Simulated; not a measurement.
## Simulated STM of Ag(110)-(1x2)-Si surface alloy

Aim: Tersoff-Hamann images and vacuum spectra of Ag(110)-(1x2)-Si surface alloy.

Method: plane-wave DFT, PBE-D3(BJ), built-in PAW, in the first sound run; inputs show where later runs differ.

Most raw output is cut from this account.

### 1. The starting structure

The cell holds 10 atoms: 9 Ag and 1 Si. Its edges and angles: a = 8.180 Å, b = 2.892 Å, c = 23.084 Å, α = 90.0°, β = 90.0°, γ = 90.0°. Vacuum lies along c.

### 2. Relaxation

The structure is relaxed first, because levels and dipoles at a surface follow the positions of the outer atoms.

The input, input.yaml:

```yaml
crystal:
  lattice:
    - [8.18, 0.0, 0.0]
    - [0.0, 2.8920667351, 0.0]
    - [0.0, 0.0, 23.0841334701]
  atoms:
    - { symbol: Ag, position: [0.0, 0.0, 0.3682182834] }
    - { symbol: Ag, position: [0.5, 0.0, 0.3682182834] }
    - { symbol: Ag, position: [0.25, 0.5, 0.4308601568] }
    - { symbol: Ag, position: [0.75, 0.5, 0.4308601568] }
    - { symbol: Ag, position: [0.0, 0.0, 0.4935020303] }
    - { symbol: Ag, position: [0.5, 0.0, 0.4935020303] }
    - { symbol: Ag, position: [0.25, 0.5, 0.5561439037] }
    - { symbol: Ag, position: [0.75, 0.5, 0.5561439037] }
    - { symbol: Ag, position: [0.0, 0.0, 0.6187857772] }
    - { symbol: Si, position: [0.5, 0.0, 0.6317817166] }
kpoints:
  mp_grid: { grid: [4, 10, 1] }
hamiltonian:
  xc: pbe
  dispersion: d3bj
scf:
  occupations: { method: fermi_dirac, width: 0.1 }
  convergence: { dr2_threshold: 1.0e-08 }
efield:
  axis: 3
  dipole_correction: true
  ramp_position: 0.97
  ramp_width: 0.06
relax:
  f_tol: 0.015
  max_steps: 90
  constraints: [{ sites: [0, 1, 2, 3] }]
output:
  write_potential: true
  write_density: true
  volumetric_format: npy
```

On the command line:

```
> dft run input.yaml --threads 4 --pin off --max-ram 6144MiB --backend cpu --events-out ev --progress --plain --runs-dir out
```

Run time: 3.5 min. Hardware: 4 threads of Intel Xeon Platinum 8259CL at 2.50GHz (Skylake/Cascade Lake), shared host; peak memory 1.8 GiB.

Step by step:

| step | energy less that of the first step (eV) | largest force component (eV/Å) |
| --- | --- | --- |
| 1 | 0.0000 | 1.0794 |
| 2 | -0.2367 | 0.1817 |
| 3 | -0.2469 | 0.0470 |
| 4 | -0.2477 | 0.0685 |
| 5 | -0.2992 | 0.4298 |
| 6 | -0.2640 | 0.9727 |
| 7 | -0.3492 | 0.2876 |
| 8 | -0.3957 | 0.3097 |
| 9 | -0.4038 | 0.1144 |
| 10 | -0.4049 | 0.0152 |
| 11 | -0.4051 | 0.0007 |

Relaxation step 6 was tried and not accepted.

Forces are held to the 4 operations that the run works with; a distortion that breaks them can't arise in this run.

The atoms that moved most (Å):

| atom | dx | dy | dz | length |
| --- | --- | --- | --- | --- |
| Si10 | 0.000 | 0.000 | -0.628 | 0.628 |
| Ag7 | 0.044 | 0.000 | 0.095 | 0.105 |
| Ag8 | -0.044 | 0.000 | 0.095 | 0.105 |
| Ag9 | 0.000 | 0.000 | -0.058 | 0.058 |
| Ag6 | 0.000 | 0.000 | -0.041 | 0.041 |
| Ag5 | 0.000 | 0.000 | 0.012 | 0.012 |

Numbers from this step:

- energy at zero smearing: -68951.4913 eV
- work function, upper face: 4.343 eV
- work function, lower face: 4.115 eV
- dipole along the normal: -0.02982 e·Å
- step between the vacuum levels: 0.2281 eV

The relaxation took 11 steps and lowered the energy by 0.41 eV; the largest force on the free atoms ends at 7.4e-4 eV/Å.

The work function of the upper face is 4.34 eV.

### 3. Images and spectra

This step: plane-wave DFT, PBE-D3(BJ), built-in PAW; Tersoff-Hamann images.

In the Tersoff-Hamann model the current follows the density of the states between the Fermi level and the bias, at the tip's place. That density is a faint tail, so the mesh is dense, empty bands are added and converged tightly, and narrow windows give the spectrum.

The input, input.yaml:

```yaml
crystal:
  lattice:
    - [8.18, 0.0, 0.0]
    - [0.0, 2.8920667351, 0.0]
    - [0.0, 0.0, 23.0841334701]
  atoms:
    - { symbol: Ag, position: [0.0, 0.0, 0.3682182834] }
    - { symbol: Ag, position: [0.5, 0.0, 0.3682182834] }
    - { symbol: Ag, position: [0.25, 0.5, 0.4308601568] }
    - { symbol: Ag, position: [0.75, 0.5, 0.4308601568] }
    - { symbol: Ag, position: [0.0, 0.0, 0.4940103007] }
    - { symbol: Ag, position: [0.5, 0.0, 0.4917380052] }
    - { symbol: Ag, position: [0.255434819, 0.5, 0.5602535795] }
    - { symbol: Ag, position: [0.744565181, 0.5, 0.5602535795] }
    - { symbol: Ag, position: [0.0, 0.0, 0.6162550406] }
    - { symbol: Si, position: [0.5, 0.0, 0.604584945] }
kpoints:
  mp_grid: { grid: [8, 20, 1] }
hamiltonian:
  xc: pbe
  dispersion: d3bj
scf:
  occupations: { method: fermi_dirac, width: 0.05 }
  convergence: { dr2_threshold: 1.0e-09 }
  n_extra_bands: 22
efield:
  axis: 3
  dipole_correction: true
  ramp_position: 0.97
  ramp_width: 0.06
output:
  band_densities:
    - { e_range: [-0.3, 0] }
    - { e_range: [-1.0, 0] }
    - { e_range: [-2.0, 0] }
    - { e_range: [0, 0.3] }
    - { e_range: [0, 1.0] }
    - { e_range: [0, 2.0] }
    - { e_range: [-2.0, -1.8] }
    - { e_range: [-1.8, -1.6] }
    - { e_range: [-1.6, -1.4] }
    - { e_range: [-1.4, -1.2] }
    - { e_range: [-1.2, -1.0] }
    - { e_range: [-1.0, -0.8] }
    - { e_range: [-0.8, -0.6] }
    - { e_range: [-0.6, -0.4] }
    - { e_range: [-0.4, -0.2] }
    - { e_range: [-0.2, 0.0] }
    - { e_range: [0.0, 0.2] }
    - { e_range: [0.2, 0.4] }
    - { e_range: [0.4, 0.6] }
    - { e_range: [0.6, 0.8] }
    - { e_range: [0.8, 1.0] }
    - { e_range: [1.0, 1.2] }
    - { e_range: [1.2, 1.4] }
    - { e_range: [1.4, 1.6] }
    - { e_range: [1.6, 1.8] }
    - { e_range: [1.8, 2.0] }
  band_residual_tolerance: 0.0001
  dos: { projected: true, e_range: [-5, 4] }
  write_potential: true
  write_density: true
  volumetric_format: npy
```

Wall time 1.9 min (4 threads); peak memory 3.7 GiB; 7.4 min of CPU time.

Numbers from this step:

```
energy at zero smearing        : -68951.5091 eV
work function, upper face      : 4.316 eV
work function, lower face      : 4.080 eV
dipole along the normal        : -0.03093 e·Å
decay constant at -0.3 V       : 1.154 Å⁻¹
decay constant at -1 V         : 1.208 Å⁻¹
decay constant at -2 V         : 1.230 Å⁻¹
decay constant at +0.3 V       : 1.139 Å⁻¹
decay constant at +1 V         : 1.046 Å⁻¹
decay constant at +2 V         : 0.9654 Å⁻¹
step between the vacuum levels : 0.2365 eV
```

Tip height over the top atom over a1 and a2. Constant current at the density 3.494e-05 e/Å^3, sample bias +1 V.

Ten even steps from '0' (3.76 Å) to '9' (4.25 Å):
```
999875421011223332211012457899
999875421001223332210012457899
999875421001122322110012457899
999875421001122222110012457899
999875421000122222100012457899
999875421000112221100012457899
999875421000112221100012457899
999875421000011111000012457899
999875421000011111000012457899
999875421000011111000012457899
999875421000011111000012457899
999875421000011111000012457899
999875421000112221100012457899
999875421000112221100012457899
999875421000122222100012457899
999875421001122222110012457899
999875421001122322110012457899
999875421001223332210012457899
999875421011223332211012457899
999875421011223332211012457899
```
Columns: a1 from 0 to 0.967; rows upwards: a2 from 0 to 0.95.

Tip height over the top atom over a1 and a2. Constant current at the density 1.492e-04 e/Å^3, sample bias +2 V.

Values in Å, 12 rows by 16 columns, each cell a mean:
```
4.39 4.34 4.22 4.03 3.79 3.59 3.51 3.53 3.53 3.52 3.53 3.67 3.90 4.12 4.28 4.37
4.39 4.33 4.21 4.03 3.79 3.58 3.50 3.51 3.52 3.50 3.52 3.66 3.90 4.12 4.28 4.37
4.38 4.33 4.21 4.02 3.78 3.57 3.48 3.48 3.49 3.47 3.50 3.66 3.90 4.12 4.28 4.37
4.38 4.33 4.21 4.02 3.78 3.55 3.45 3.45 3.45 3.44 3.48 3.64 3.89 4.12 4.28 4.36
4.38 4.33 4.21 4.02 3.77 3.54 3.43 3.42 3.42 3.41 3.46 3.64 3.89 4.12 4.27 4.36
4.38 4.33 4.21 4.02 3.77 3.53 3.41 3.40 3.41 3.40 3.45 3.63 3.89 4.11 4.27 4.36
4.38 4.33 4.21 4.02 3.77 3.53 3.42 3.41 3.41 3.41 3.46 3.64 3.89 4.11 4.27 4.36
4.38 4.33 4.21 4.02 3.77 3.54 3.44 3.43 3.44 3.43 3.47 3.64 3.89 4.12 4.27 4.36
4.38 4.33 4.21 4.02 3.78 3.56 3.46 3.47 3.47 3.46 3.49 3.65 3.90 4.12 4.28 4.36
4.38 4.33 4.21 4.03 3.79 3.57 3.49 3.50 3.51 3.49 3.51 3.66 3.90 4.12 4.28 4.37
4.39 4.33 4.22 4.03 3.79 3.58 3.51 3.52 3.53 3.51 3.53 3.67 3.90 4.12 4.28 4.37
4.39 4.34 4.22 4.03 3.79 3.59 3.52 3.53 3.54 3.52 3.53 3.67 3.90 4.12 4.28 4.37
```
Columns: a1 from 0 to 0.967; rows upwards: a2 from 0 to 0.95.

Tip height over the top atom over a1 and a2. Constant current at the density 1.590e-04 e/Å^3, sample bias -0.3 V.

Ten even steps from '0' (2.11 Å) to '9' (2.76 Å):
```
887653100246899999864200135678
887643100246799999764200134678
887643100246789998764200134678
877643100246789998764200134677
877643100245789998754200134677
777642100135789998753100124677
777642100135788988753100124677
776542100135788988753100124567
776542100135688888653100124567
776542100135688888653100124567
776542100135688888653100124567
776542100135788988753100124567
777642100135788988753100124677
777642100135789998753100124677
877643100245789998754200134677
877643100246789998764200134677
887643100246789998764200134678
887643100246799999764200134678
887653100246899999864200135678
887653100246899999864200135678
```
Columns: a1 from 0 to 0.967; rows upwards: a2 from 0 to 0.95.

Tip height over the top atom over a1 and a2. Constant current at the density 7.080e-04 e/Å^3, sample bias -2 V.

Ten even steps from '_' (2.14 Å) to '@' (2.77 Å):
```
@@@@@@%%**==--....::--==**####%%####**==--::....--==**%%@@@@
@@@@@@%%**==--......--==**##########**==--......--==**%%@@@@
@@@@%%##**==--......--==++**######**++==--......--==**##%%@@
@@@@%%##**==::..__..::==++**######**++==::..__..::==**##%%@@
@@@@%%##**==::..__..::==++****##****++==::..__..::==**##%%@@
@@@@%%##**==::..__..::--++++******++++--::..__..::==**##%%@@
@@@@%%##++==::______..--==++******++==--..______::==++##%%@@
@@%%%%##++==::______..--==++++**++++==--..______::==++##%%%%
@@%%%%##++==::______..::==++++**++++==::..______::==++##%%%%
@@%%%%##++--::______..::==++++++++++==::..______::--++##%%%%
@@%%%%##++==::______..::==++++**++++==::..______::==++##%%%%
@@%%%%##++==::______..--==++++**++++==--..______::==++##%%%%
@@@@%%##++==::______..--==++******++==--..______::==++##%%@@
@@@@%%##**==::..__..::--++++******++++--::..__..::==**##%%@@
@@@@%%##**==::..__..::==++****##****++==::..__..::==**##%%@@
@@@@%%##**==::..__..::==++**######**++==::..__..::==**##%%@@
@@@@%%##**==--......--==++**######**++==--......--==**##%%@@
@@@@@@%%**==--......--==**##########**==--......--==**%%@@@@
@@@@@@%%**==--....::--==**####%%####**==--::....--==**%%@@@@
@@@@@@%%**++--....::--==**####%%####**==--::....--++**%%@@@@
```
Columns: a1 from 0 to 0.967; rows upwards: a2 from 0 to 0.95.

Density over a1 and a2. Constant height 4 Å over the top atom, sample bias -2 V.

Ten even steps from '_' (1.25 × 1e-5 e/Å³) to '@' (3.10 × 1e-5 e/Å³):
```
@@@@%%##++--::..______..::::------::::..______..::--++##%%@@
@@@@%%##++--::..______..::::------::::..______..::--++##%%@@
@@@@%%##++--::..______....::------::....______..::--++##%%@@
@@@@%%**++--::________....::------::....________::--++**%%@@
@@@@%%**++--::________....::::--::::....________::--++**%%@@
@@@@%%**++--..__________..::::::::::..__________..--++**%%@@
@@@@%%**++--..__________..::::::::::..__________..--++**%%@@
@@@@%%**++--..__________..::::::::::..__________..--++**%%@@
@@@@%%**++--..__________..::::::::::..__________..--++**%%@@
@@@@%%**++--..__________..::::::::::..__________..--++**%%@@
@@@@%%**++--..__________..::::::::::..__________..--++**%%@@
@@@@%%**++--..__________..::::::::::..__________..--++**%%@@
@@@@%%**++--..__________..::::::::::..__________..--++**%%@@
@@@@%%**++--..__________..::::::::::..__________..--++**%%@@
@@@@%%**++--::________....::::--::::....________::--++**%%@@
@@@@%%**++--::________....::------::....________::--++**%%@@
@@@@%%##++--::..______....::------::....______..::--++##%%@@
@@@@%%##++--::..______..::::------::::..______..::--++##%%@@
@@@@%%##++--::..______..::::------::::..______..::--++##%%@@
@@@@%%##++--::..______..::::------::::..______..::--++##%%@@
```
Columns: a1 from 0 to 0.967; rows upwards: a2 from 0 to 0.95.

The local density of states 4 A over the top atom by energy, zero at the Fermi level; values in e/(Å³ eV):

| energy (eV) | mean over the cell | over Si (atom 10) | over Ag (atom 9) |
| --- | --- | --- | --- |
| -1.90 | 4.4e-6 | 5.3e-6 | 5.0e-6 |
| -1.70 | 3.6e-6 | 5.2e-6 | 3.9e-6 |
| -1.50 | 3.4e-6 | 3.9e-6 | 3.7e-6 |
| -1.30 | 1.0e-5 | 5.2e-6 | 2.0e-5 |
| -1.10 | 8.6e-6 | 2.8e-6 | 1.9e-5 |
| -0.90 | 7.5e-6 | 6.7e-6 | 1.2e-5 |
| -0.70 | 9.5e-6 | 3.9e-6 | 2.4e-5 |
| -0.50 | 1.1e-5 | 1.2e-5 | 2.0e-5 |
| -0.30 | 1.7e-5 | 1.8e-5 | 2.9e-5 |
| -0.10 | 2.0e-5 | 3.2e-5 | 1.8e-5 |
| 0.10 | 2.1e-5 | 3.0e-5 | 2.8e-5 |
| 0.30 | 1.9e-5 | 3.2e-5 | 2.2e-5 |
| 0.50 | 2.3e-5 | 2.8e-5 | 2.9e-5 |
| 0.70 | 3.4e-5 | 1.4e-5 | 7.1e-5 |
| 0.90 | 7.7e-5 | 4.2e-5 | 1.5e-4 |
| 1.10 | 1.4e-4 | 1.3e-5 | 3.3e-4 |
| 1.30 | 1.6e-4 | 3.5e-5 | 3.7e-4 |
| 1.50 | 6.7e-5 | 1.8e-5 | 1.6e-4 |
| 1.70 | 1.5e-4 | 2.1e-5 | 3.5e-4 |
| 1.90 | 6.2e-5 | 2.5e-5 | 1.4e-4 |

States from 0 to 2 eV. Planar mean of the window's density against height over the top atom:

| height over the top atom (Å) | planar mean of the window's density (e/Å³) |
| --- | --- |
| 1.50 | 0.0140 |
| 1.75 | 0.00933 |
| 2.00 | 0.00609 |
| 2.25 | 0.00392 |
| 2.50 | 0.00251 |
| 2.75 | 0.00159 |
| 3.00 | 0.00100 |
| 3.25 | 6.3e-4 |
| 3.50 | 3.9e-4 |
| 3.75 | 2.4e-4 |
| 4.00 | 1.5e-4 |
| 4.25 | 9.2e-5 |
| 4.50 | 5.6e-5 |
| 4.75 | 3.5e-5 |
| 5.00 | 2.1e-5 |
| 5.25 | 1.3e-5 |
| 5.50 | 7.9e-6 |
| 5.75 | 4.8e-6 |
| 6.00 | 3.0e-6 |
| 6.25 | 1.8e-6 |
| 6.50 | 1.1e-6 |
| 6.75 | 6.6e-7 |
| 7.00 | 3.9e-7 |

Projected DOS per atom over height of the atomic layer and energy from the Fermi level. Layers: Ag2 Ag2 Ag2 Ag2 SiAg from below.

Ten even steps from '_' (0.05 states/eV) to '@' (4.73 states/eV), each cell a mean:
```
__________
__________
__________
__________
__________
__________
__________
__________
__________
________..
________..
__________
__________
__________
________..
__________
..__..__..
@@@@++--==
@@**++==++
@@++**==++
##******==
####**%%--
```
Columns: height of the atomic layer (Å) from 8.5 to 14.1 (not evenly spaced); rows upwards: energy from the Fermi level (eV) from -4.97 to 3.92.

Band density in the ca plane at fractional y = 0.000, with atoms of Ag and Si within 0.2 Å of it.

Ten steps, logarithmic in the rise over the least value, from '0' (0.00 × 1e-2 Å⁻³) to '9' (3.93 × 1e-2 Å⁻³), each cell a mean:
```
01124566786334568864334676554321000000000000
00123556554334555554333555554210000000000000
00123455554444555544433445543210000000000000
00123345555444555554443444432110000000000000
00112344555444555444443333322100000000000000
00122344555444454444334443321100000000000000
00123345555444444443444544432110000000000000
01123455555444444444456666543210000000000000
01234565554444446544667777754311000000000000
01234565665345568864677678865321000000000000
01235666886345689985787568875421000000000000
01234665776345679974687668875321000000000000
01234565554344557655677777764321000000000000
01123455554444445544566666654210000000000000
01123445555444444444445555432210000000000000
00122344555444444443344444322100000000000000
00112344555444555444433333321100000000000000
00122344555444555544443343332100000000000000
00123455554444555544433444433210000000000000
00123455554444555444433445543210000000000000
00124566675334567764334666554311000000000000
01124566886334578875334787554321000000000000
```
Columns run along c (16.0 Å, from fractional 0.24 to 0.93 of the cell), rows up along a (8.2 Å). Atoms in or near the plane, at fractional coordinates: Ag at (0.37, 0.00), Ag at (0.37, 0.50), Ag at (0.49, 0.00), Ag at (0.49, 0.50), Ag at (0.62, 0.00), Si at (0.60, 0.50).

Band density in the ca plane at fractional y = 0.000, with atoms of Ag and Si within 0.2 Å of it.

Ten steps, logarithmic in the rise over the least value, from '0' (0.00 Å⁻³) to '9' (0.12 Å⁻³), each cell a mean:
```
01134566887444678875435787665321000000000000
01124566555444556655444566654321000000000000
00123455554444555555444455553210000000000000
00122345555555555555555555443210000000000000
00112344455555555555555544332100000000000000
00112334455555554455555554332100000000000000
00112344555555544445556655432100000000000000
00122345555444445555566776643210000000000000
00123455554444456655677888764310000000000000
00123555675444578865677778875321000000000000
00124555886444689975677568875321000000000000
00123555786444589975677678875321000000000000
00123455554444567755677788865311000000000000
00123455554444445555667777654210000000000000
00112345555544444445566666543110000000000000
00112334455555554445555554432100000000000000
00112334455555555555555544332100000000000000
00112344555555555555555544432110000000000000
00123455555445555555544455543210000000000000
00123566554444555555444556654311000000000000
01134566776444567765444777665321000000000000
01234666997434679975435898665321000000000000
```
Columns run along c (16.0 Å, from fractional 0.24 to 0.93 of the cell), rows up along a (8.2 Å). Atoms in or near the plane, at fractional coordinates: Ag at (0.37, 0.00), Ag at (0.37, 0.50), Ag at (0.49, 0.00), Ag at (0.49, 0.50), Ag at (0.62, 0.00), Si at (0.60, 0.50).

(Part 1 of 2 ends here.)

[Logs are printed without paths, hosts, clocks, repeated set-up lines and the standing remarks that a program may print on its own settings, such as how far it seeks lower states.]

[Hosts, paths, dates, database ids (printed as entryN), source tags and the programs' standing remarks are cut or masked in the printed files.]
